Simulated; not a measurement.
## CaTiO3 in Imma, a phase reached by a soft mode: a soft mode frozen in

Which phase does CaTiO3 in Imma, a phase reached by a soft mode fall into along its unstable mode, and how much energy does it gain?

Program: an electronic-structure code. Level of theory: DFT PBEsol, scalar-relativistic, plane waves, PAW; PAW set soft_1. Results are calculated unless marked as measured.

The structure was built from a prototype and need not be the compound's stable phase.

### Step 1. Set-up

Symmetry: Imma, No. 74, orthorhombic system. Conventional cell: a = 5.404 Å, b = 7.570 Å, c = 5.411 Å, α = 90.00°, β = 90.00°, γ = 90.00°. Nearest to Ca lie 11 O at 2.31 to 2.99 Å. Ti has 6 O at 1.95 Å nearest. Nearest to O lie 2 Ti at 1.95 Å and 3 Ca at 2.31 to 2.76 Å. Nearest to O lie 2 Ti at 1.95 Å and 4 Ca at 2.41 to 2.99 Å. Farther neighbours and most contacts between anions are not listed.

### Step 2. Modes at Γ

This phase was reached earlier by freezing in an unstable mode of a structure of higher symmetry and relaxing. Its zone-centre modes can show that it is still unstable.

input.yaml reads:

```yaml
crystal:
  lattice:
    - [-2.7021771031, 3.7851562153, 2.7057386274]
    - [2.7021771031, -3.7851562153, 2.7057386274]
    - [2.7021771031, 3.7851562153, -2.7057386274]
  atoms:
    - { symbol: Ca, position: [0.26308494, 0.01308494, 0.25] }
    - { symbol: Ca, position: [0.73691506, 0.98691506, 0.75] }
    - { symbol: Ti, position: [0.5, 0.5, 0.0] }
    - { symbol: Ti, position: [0.0, 0.5, 0.5] }
    - { symbol: O, position: [0.163404798, 0.413404798, 0.75] }
    - { symbol: O, position: [0.836595202, 0.586595202, 0.25] }
    - { symbol: O, position: [0.7028351398, 0.0, 0.2028351398] }
    - { symbol: O, position: [0.2971648602, 0.0, 0.7971648602] }
    - { symbol: O, position: [0.2971648602, 0.5, 0.2971648602] }
    - { symbol: O, position: [0.7028351398, 0.5, 0.7028351398] }
kpoints:
  mp_grid: { grid: [8, 8, 8] }
hamiltonian:
  xc: pbesol
  pseudopotentials: { kind: paw, paw: { folder: soft_1 }, xc_functional: pbe }
scf:
  occupations: { method: fixed }
output:
  eigenvalues: true
phonons:
  method: dfpt
  dielectric: true
  rigid_motions: translations
```

Started as:

```bash
$ dft run input.yaml --threads 8 --pin off --max-ram 16384MiB --backend cpu --events-out ev --progress --plain --runs-dir out
```

Numbers of over 12 decimals in the logs are rounded to 6 here.

Output:

```text
Engine: dft, x86_64-unknown-linux-gnu
Pseudopotentials: kind: paw
Pseudopotential: Ca, paw, valence charge 10, recommended cutoff 420 eV (normal), soft_1/Ca.paw
Pseudopotential: Ti, paw, valence charge 12, recommended cutoff 420 eV (normal), soft_1/Ti.paw
Pseudopotential: O, paw, valence charge 6, recommended cutoff 420 eV (normal), soft_1/O.paw
Functional definition: PBEsol
  exchange = pbesol_x
  correlation = pbesol_c
Crystal: 10 atoms, lattice volume = 110.699 Å³
Basis set: ecut = 420 eV, 2117 PW (Γ), exchange–correlation on 72×72×72 points (8 copies of the dense FFT grid, shifted against one another)
Bands: 50, of which v1, the nominal top of the filled ones, is band 40 counted from 1 (39 counted from 0)
Symmetry: 8 space group operations
k-points: 260 of 512 (irreducible under 1 space group operation, time reversal used)
Non-local potential: Ca, projectors of the file, l = 0: 3, l = 1: 2, l = 2: 2
Non-local potential: Ti, projectors of the file, l = 0: 3, l = 1: 2, l = 2: 3, l = 3: 1
Non-local potential: O, projectors of the file, l = 0: 2, l = 1: 2, l = 2: 1
PAW form: soft (Blöchl's): semilocal exchange-correlation on the pseudo side does not see the compensation charge
PAW frozen core: Ca, regenerated for the run's functional, and the local potential with it (the file was generated under x = pbe(κ = 0.804, μ = 0.219515), c = pbe(β = 0.066725))
PAW frozen core: Ti, regenerated for the run's functional, and the local potential with it (the file was generated under x = pbe(κ = 0.804, μ = 0.219515), c = pbe(β = 0.066725))
PAW frozen core: O, regenerated for the run's functional, and the local potential with it (the file was generated under x = pbe(κ = 0.804, μ = 0.219515), c = pbe(β = 0.066725))
PAW one-centre angular grid: Ca, 110 points (default); XC on 64 Gauss nodes
PAW one-centre angular grid: Ti, 590 points (default); XC on 64 Gauss nodes
PAW one-centre angular grid: O, 110 points (default); XC on 64 Gauss nodes
Initial density: superposition of atomic densities (chi_scale 0.1, normalization cell, long waves kept (reshape's long-wave potential 0.00 eV rms))
Initial wavefunctions: pseudopotential atomic-orbital guess
Functional: x = pbesol(κ = 0.804, μ = 0.123457), c = pbesol(β = 0.046)
SCF iter   1: F=—  HF=-11918.551415 eV  |F-HF|=—  |Δ(HF+E_count)|=         —  Δρ=6.25e-2  dr2=4.54e0  ethr=3.10e-3  ⟨swp⟩=5.4  Hψ=43269  notcnv=0  defer=1561
preconditioner: auto → Resta (q_TF=auto, 2.585 Å⁻¹)  ε∞=5.0  [insulator: Δε(μ)=2.551 eV  Ē_g=13.601 eV  n_scr=26 (ndim 8)  ℏωp=27.3 eV  f_vac=0.000  ε∞_Penn≈5.0]
SCF iter   2: F=—  HF=-11917.547784 eV  |F-HF|=—  |Δ(HF+E_count)|=    1.00e0  Δρ=2.91e-2  dr2=9.87e-1  ethr=3.10e-3  ⟨swp⟩=2.9  Hψ=26981  notcnv=0  defer=1684
SCF iter   3: F=—  HF=-11917.404030 eV  |F-HF|=—  |Δ(HF+E_count)|=   1.44e-1  Δρ=9.52e-3  dr2=7.91e-2  ethr=1.23e-3  ⟨swp⟩=2.7  Hψ=23113  notcnv=0  defer=1932
SCF iter   4: F=—  HF=-11917.415136 eV  |F-HF|=—  |Δ(HF+E_count)|=   1.11e-2  Δρ=6.73e-3  dr2=4.49e-2  ethr=9.89e-5  ⟨swp⟩=2.3  Hψ=22651  notcnv=0  defer=2001
SCF iter   5: F=—  HF=-11917.408553 eV  |F-HF|=—  |Δ(HF+E_count)|=   6.58e-3  Δρ=1.95e-3  dr2=4.04e-3  ethr=5.62e-5  ⟨swp⟩=2.6  Hψ=18773  notcnv=0  defer=2055
SCF iter   6: F=—  HF=-11917.408874 eV  |F-HF|=—  |Δ(HF+E_count)|=   3.21e-4  Δρ=4.84e-4  dr2=2.21e-4  ethr=5.05e-6  ⟨swp⟩=2.0  Hψ=17126  notcnv=0  defer=2076
SCF iter   7: F=—  HF=-11917.409018 eV  |F-HF|=—  |Δ(HF+E_count)|=   1.43e-4  Δρ=3.73e-4  dr2=1.25e-4  ethr=2.76e-7  ⟨swp⟩=2.0  Hψ=21879  notcnv=0  defer=1859
SCF iter   8: F=—  HF=-11917.408999 eV  |F-HF|=—  |Δ(HF+E_count)|=   1.82e-5  Δρ=5.25e-5  dr2=2.75e-6  ethr=1.57e-7  ⟨swp⟩=2.0  Hψ=17462  notcnv=0  defer=1267
SCF iter   9: F=—  HF=-11917.409001 eV  |F-HF|=—  |Δ(HF+E_count)|=   1.97e-6  Δρ=1.07e-5  dr2=1.78e-7  ethr=3.43e-9  ⟨swp⟩=2.0  Hψ=22050  notcnv=0  defer=1031
SCF iter  10: F=—  HF=-11917.409001 eV  |F-HF|=—  |Δ(HF+E_count)|=   3.25e-8  Δρ=1.92e-6  dr2=5.85e-9  ethr=2.23e-10  ⟨swp⟩=2.0  Hψ=19796  notcnv=0  defer=1031
SCF iter  11: F=—  HF=-11917.409001 eV  |F-HF|=—  |Δ(HF+E_count)|=   1.18e-9  Δρ=4.37e-7  dr2=2.76e-10  ethr=7.31e-12  ⟨swp⟩=2.0  Hψ=19435  notcnv=0  defer=1031
SCF iter  12: F=-11917.409001 eV  HF=-11917.409001 eV  |F-HF|=1.27e-11  |Δ(HF+E_count)|=  3.46e-11  Δρ=1.60e-7  dr2=2.36e-11  ethr=1.00e-12  ⟨swp⟩=16.1  Hψ=79254  notcnv=0
SCF 1 converged in 12 iterations: F = -11917.409001 eV  dr2 = 2.36e-11
  greatest PAW one-centre occupation: 0.998 electrons in one spin orbital (limit 2), on the Ti atom at site 3 (counted from 0), in its partial waves of l = 0
NSCF: frozen V_eff on 4 k-points
DFPT response loops at Γ: preconditioner auto → Resta (q_TF=auto, 2.585 Å⁻¹)  ε∞=5.2 (no band partly filled); β = 1.00, the filter's whole step (`scf.mixing.beta` (0.50) is not read by the response loops at its default; to damp them type it under 1.00, their step now; it binds the ground state too); Broyden in place of MSR1
── the response to a field inside a basis, on 8×8×8 k-points: an SCF that follows is theirs, and a resumed run solves both again ──
Bands: 41, of which v1, the nominal top of the filled ones, is band 40 counted from 1 (39 counted from 0)
k-points: 94 of 512
Initial density: handed on by an earlier stage of this run
Initial wavefunctions: pseudopotential atomic-orbital guess (no wavefunctions were taken with the density)
Eigensolver: Dense (94 Hₖ)
SCF iter   1: F=—  HF=-11917.320960 eV  |F-HF|=—  |Δ(HF+E_count)|=         —  Δρ=4.28e-4  dr2=4.82e-5  ethr=1.00e-1
preconditioner: auto → Resta (q_TF=auto, 2.585 Å⁻¹)  ε∞=6.9  [insulator: Δε(μ)=2.261 eV  Ē_g=11.300 eV  n_scr=26 (ndim 8)  ℏωp=27.3 eV  f_vac=0.001  ε∞_Penn≈6.9]
SCF iter   2: F=—  HF=-11917.321005 eV  |F-HF|=—  |Δ(HF+E_count)|=   4.59e-5  Δρ=2.28e-4  dr2=1.86e-5  ethr=6.03e-8
SCF iter   3: F=—  HF=-11917.321028 eV  |F-HF|=—  |Δ(HF+E_count)|=   2.28e-5  Δρ=1.17e-4  dr2=9.95e-6  ethr=2.33e-8
SCF iter   4: F=—  HF=-11917.321028 eV  |F-HF|=—  |Δ(HF+E_count)|=   1.19e-8  Δρ=1.64e-5  dr2=2.76e-7  ethr=1.24e-8
SCF iter   5: F=-11917.321028 eV  HF=-11917.321028 eV  |F-HF|=1.35e-9  |Δ(HF+E_count)|=   9.44e-8  Δρ=5.74e-6  dr2=3.36e-8  ethr=3.45e-10
SCF 1 converged in 5 iterations: F = -11917.321028 eV  dr2 = 3.36e-8
DFPT response loops at Γ: mixed as the last ones told, above
SCF converged after 12 iterations
Free energy (F): -11917.409001 eV
Harris-Foulkes:  -11917.409001 eV  (|F-HF|=1.27e-11)
Internal energy: -11917.409001 eV  (E = F + TS)
E sigma→0 (E₀):  -11917.409001 eV
Fermi energy:    9.182715 eV
--- Per-component energies (eV) ---
  E_band       = -529.283738
  E_kinetic    = 2081.774855
  E_local      = -4814.602692  (includes V_loc(G=0)·N_el)
  E_nonlocal   = 614.388462
  E_hartree    = 1745.915069
  E_xc         = -914.593999
  E_vxc        = -1159.350216  (∫ρ·V_xc dr)
  E_paw        = -4658.262236  (= ΣΔE_a)
  E_vpaw       = -743.328716  (= ΣTr[D̂ρ^β])
  E_aug_tail   = 0.004569  (compensation charges beyond the density's cutoff)
  E_ewald      = -5972.761115
  E_core_change = 0.728085  (= ΣΔE_core)
  E_smearing   = -0.000000  (= −TS)
  E_closure    = -0.000000  (closes the sum)
  Σ components = -11917.409001   (vs F -11917.409001, Δ=0.00e0)
--- Band table (eV; the first three rows and the last of 260) ---
  k-point 0: bands = [... 36 lower, 8.8570, 8.9524, 9.0491, 9.1047, 11.4394, 11.5320, 11.6758, 13.2236, ... 6 higher]
  k-point 1: bands = [... 36 lower, 8.7360, 8.8635, 8.9641, 8.9988, 11.6127, 11.7081, 11.7978, 13.3065, ... 6 higher]
  k-point 2: bands = [... 36 lower, 8.6140, 8.7554, 8.8274, 8.8935, 11.9778, 12.1040, 12.1154, 13.3951, ... 6 higher]
  k-point 259: bands = [... 36 lower, 7.7910, 8.5893, 8.7408, 9.1827, 11.5233, 12.8306, 12.8643, 13.2932, ... 6 higher]
--- Phonons (Γ-DFPT): 12 representative perturbations + reference, on 260 of 512 k-points (Σ response iterations 48) ---
  k mesh reduced under 1 symmetry operation, with k and −k counted as one. Each operation leaves every solved perturbation unchanged. A smaller set is not considered because the run solves the response to a homogeneous field
  ASR residual: 5.089e-5 → 0.000e0 eV/Å²; symmetrization residual: 4.944e-6 eV/Å²
  ASR residual per site (eV/Å²): 5.09e-5 5.09e-5 5.07e-5 5.07e-5 2.96e-5 2.96e-5 3.19e-5 3.19e-5 3.19e-5 3.19e-5
  Γ frequencies (cm⁻¹): -46.66 0.00 0.00 0.00 15.78 92.30 100.70 118.98 167.09 192.86 197.00 198.47 222.29 243.40 243.74 260.58 298.68 341.33 422.07 423.95 426.38 436.15 446.43 464.90 506.34 507.78 509.37 512.82 557.01 816.74
  ε∞ (high-frequency dielectric tensor):
        6.270348     0.000000     0.000000
        0.000000     6.332530     0.000000
        0.000000     0.000000     6.260511
  softest optical mode at Γ: -46.66 cm⁻¹; the repairs (sum rule, projections) moved no ω² at Γ by more than (1.79 cm⁻¹)²
  Born effective charges Z* (e; rows j = field, columns β = displacement):
    site 0:
         2.46902    0.00000    0.00000
         0.00000    2.37632    0.00000
         0.00000   -0.00000    2.55283
    site 1:
         2.46902    0.00000    0.00000
         0.00000    2.37632    0.00000
         0.00000   -0.00000    2.55283
    site 2:
         6.95172    0.00000    0.00000
         0.00000    7.09036    0.71995
         0.00000   -1.01534    7.04572
    site 3:
         6.95172    0.00000    0.00000
         0.00000    7.09036   -0.71995
         0.00000    1.01534    7.04572
    site 4:
        -1.82066    0.00000    0.00000
         0.00000   -5.52962    0.00000
         0.00000   -0.00000   -2.15752
    site 5:
        -1.82066    0.00000    0.00000
         0.00000   -5.52962    0.00000
         0.00000   -0.00000   -2.15752
    site 6:
        -3.80004    0.00000   -1.82837
         0.00000   -1.96853    0.00000
        -1.71570   -0.00000   -3.72051
    site 7:
        -3.80004    0.00000   -1.82837
         0.00000   -1.96853    0.00000
        -1.71570   -0.00000   -3.72051
    site 8:
        -3.80004    0.00000    1.82837
         0.00000   -1.96853    0.00000
         1.71570   -0.00000   -3.72051
    site 9:
        -3.80004    0.00000    1.82837
         0.00000   -1.96853    0.00000
         1.71570   -0.00000   -3.72051
  Z* charge neutrality: 3.224e-3 e pre-enforcement
  solved inside a basis spanned on kpoints, on 8×8×8 k-points, its susceptibility summed on 10×10×10: ε∞ is read to err by 2.2e-2, Z* by 2.4e-2 e (field_mesh: kpoints solves on kpoints); Z* is corrected for what the basis lacks
  optical modes at Γ without the LO–TO term, one row a degenerate level:
      ω (cm⁻¹)  modes    IR ((D/Å)²/amu)
        -46.66      1           134.6368
         15.78      1           103.9528
         92.30      1             0.0000
        100.70      1             0.0000
        118.98      1           117.2334
        167.09      1            29.1269
        192.86      1             0.0000
[...]
optical modes at Γ + LO–TO along q̂ = [1.0000, 0.0000, 0.0000]:
      ω (cm⁻¹)  modes    IR ((D/Å)²/amu)
[...]
optical modes at Γ + LO–TO along q̂ = [0.0000, 1.0000, 0.0000]:
      ω (cm⁻¹)  modes    IR ((D/Å)²/amu)
[...]
optical modes at Γ + LO–TO along q̂ = [0.0000, 0.0000, 1.0000]:
      ω (cm⁻¹)  modes    IR ((D/Å)²/amu)
[...]
422.07      1             0.0000
        423.95      1             0.0000
        436.15      1             6.4084
        446.43      1             0.0000
        464.90      1             0.0000
        498.49      1             9.9802
        506.34      1             0.0000
        507.78      1             0.0000
        509.37      1            22.5919
        512.82      1            30.6554
        782.85      1           153.4673
        816.74      1             0.0000
```

Run time: 8.6 min. Hardware: 8 threads of Intel Xeon at 2.70GHz, shared host; peak memory 6 GiB.

This step gave:

```yaml
gap_on_the_k_mesh: 2.257 eV
volume_per_atom: 11.07 Å³
sum_rule_residual_before_enforcement: 5.09e-5 eV/Å²
miss_of_the_charge_sum_rule: 0.003224 e
estimated_error_of_the_dielectric_tensor: 0.02210
estimated_error_of_the_born_charges: 0.02417 e
point_group: mmm
highest_optical_mode_at_the_zone_centre_no_lo_to_term: 816.7 cm⁻¹
lowest_optical_zone_centre_mode: -46.66 cm⁻¹
mean_high_frequency_dielectric_constant: 6.288
largest_born_charge_third_of_the_trace: 7.029 e
top_of_the_zone_centre_spectrum_with_the_field: 816.7 cm⁻¹
```

Without the LO-TO term. Patterns of degenerate modes are one choice out of their space. The modes at Γ (shares of kinetic energy by element, %) (negative means imaginary):

```tsv
mode	frequency (cm⁻¹)	symmetry	Ca %	Ti %	O %
1	-46.7	B2u	1	46	52
2	0.0	acoustic	29	35	35
3	0.0	acoustic	29	35	35
4	0.0	acoustic	29	35	35
5	15.8	B3u	20	12	68
6	92.3	B2g	28	0	72
7	100.7	B1g	0	0	100
8	119.0	B1u	1	59	40
9	167.1	B3u	29	48	24
10	192.9	B2g	70	0	30
11	197.0	B2u	68	22	10
12	198.5	B3g	100	0	0
13	222.3	Ag	86	0	14
14	243.4	B3u	21	5	74
15	243.7	B1u	65	10	25
16	260.6	Au	0	1	99
17	298.7	Ag	14	0	86
18	341.3	B1u	4	4	91
19	422.1	Au	0	99	1
20	423.9	B2g	2	0	98
21	426.4	B1u	0	92	8
22	436.1	B2u	1	96	3
23	446.4	B3g	0	0	100
24	464.9	Ag	0	0	100
25	506.3	B1g	0	0	100
26	507.8	B3g	0	0	100
27	509.4	B2u	0	0	100
28	512.8	B3u	0	0	100
29	557.0	B1u	0	0	100
30	816.7	B3g	0	0	100
```

Displacements in mode 1 (-46.7 cm⁻¹), the largest set to 1:
```
Ca1  0.00  0.16  0.00
Ca2  0.00  0.16  0.00
Ti3  0.00  0.84  0.37
Ti4  0.00  0.84 -0.37
O5   0.00 -1.00  0.00
O6   0.00 -1.00  0.00
O7   0.00 -0.96  0.00
O8   0.00 -0.96  0.00
O9   0.00 -0.96  0.00
O10  0.00 -0.96  0.00
```

Displacements in mode 16 (260.6 cm⁻¹), the largest set to 1:
```
Ca1  0.00  0.00  0.00
Ca2  0.00  0.00  0.00
Ti3 -0.07  0.00  0.00
Ti4  0.07  0.00  0.00
O5   0.00  0.00  0.00
O6   0.00  0.00  0.00
O7   0.00  1.00  0.00
O8   0.00  1.00  0.00
O9   0.00 -1.00  0.00
O10  0.00 -1.00  0.00
```

Before it was imposed, the acoustic sum rule was missed by 5.1e-5 eV/Å² and the charge sum rule by 0.0032 e. Small misses are needed for a sound result but don't prove that mesh and cutoff are converged. The lowest optical mode is imaginary, 46.7i cm⁻¹, so the energy falls along it.

(Continued in part 2 of 2.)

[Logs are printed without paths, hosts, clocks, repeated set-up lines and the standing remarks that a program may print on its own settings, such as how far it seeks lower states.]

[Hosts, paths, dates, database ids (printed as entryN), source tags and the programs' standing remarks are cut or masked in the printed files.]
